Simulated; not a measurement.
Computed results, one entry a study.

```xyz
2
Lattice="0.000 3.853 3.853 3.853 0.000 3.853 3.853 3.853 0.000" Properties=species:S:1:pos:R:3 pbc="T T T" subject="Lattice dynamics of BaTe (model cell, started as zinc blende)" method="DFT PBEsol, scalar-relativistic, plane waves, norm-conserving pseudopotentials" program="unnamed code" settings_of_one_run="cutoff 1120 eV, 6×6×6 k-mesh, 2×2×2 q-mesh, fixed occupations" cost="4 runs, 3.8 min in all on 4 threads of Intel Xeon Platinum 8488C (Sapphire Rapids), shared host (the runs of this entry)" notes="The structure was built from a prototype and need not be the compound’s stable phase. The program’s warnings: phonon interpolation lacks quadrupole term. The program warns that the interpolation holds no quadrupole term, so branches close to Γ can be off in this crystal. Spin-orbit coupling is left out, which can matter for the heavy elements here. The starting cell was built on a prototype and not taken from a measurement, so the phase need not exist. With the macroscopic field of the longitudinal modes the top of the zone-centre spectrum lies at 137 cm⁻¹, against 110 cm⁻¹ without it. Averaged over orientations, the strongest Raman line at 532 nm and 300 K is at 110 cm⁻¹, among the modes without the field; their longitudinal partners can be Raman active too. These are harmonic frequencies at zero temperature: anharmonic shifts, linewidths and thermal expansion are left out." space_group_after_relaxation_within_0p01_a="F-43m" volume_per_atom="57.2 Å³" gap_on_the_k_mesh="2.50 eV" highest_optical_mode_at_the_zone_centre_no_lo_to_term="110 cm⁻¹" top_of_the_zone_centre_spectrum_with_the_field="137 cm⁻¹" lowest_optical_zone_centre_mode="110 cm⁻¹" mean_high_frequency_dielectric_constant="4.08" mean_static_dielectric_constant="6.32" largest_born_charge_third_of_the_trace="2.04 e" lowest_mode_on_the_q_mesh_acoustic_modes_at_gamma_apart="14.8 cm⁻¹" highest_frequency_on_the_path_or_at_a_solved_wavevector="137 cm⁻¹" zero_point_energy_per_atom="14.0 meV" heat_capacity_at_300_k="24.6 J/(mol atoms K)" vibrational_entropy_at_300_k="55.5 J/(mol atoms K)" debye_temperature_second_moment="157 K" imaginary_modes_on_the_2x2x2_q_mesh="none"
Ba    0.000    0.000    0.000
Te    1.926    1.926    1.926
```

[Logs are printed without paths, hosts, clocks, repeated set-up lines and the standing remarks that a program may print on its own settings, such as how far it seeks lower states.]

[Hosts, paths, dates, database ids (printed as entryN), source tags and the programs' standing remarks are cut or masked in the printed files.]
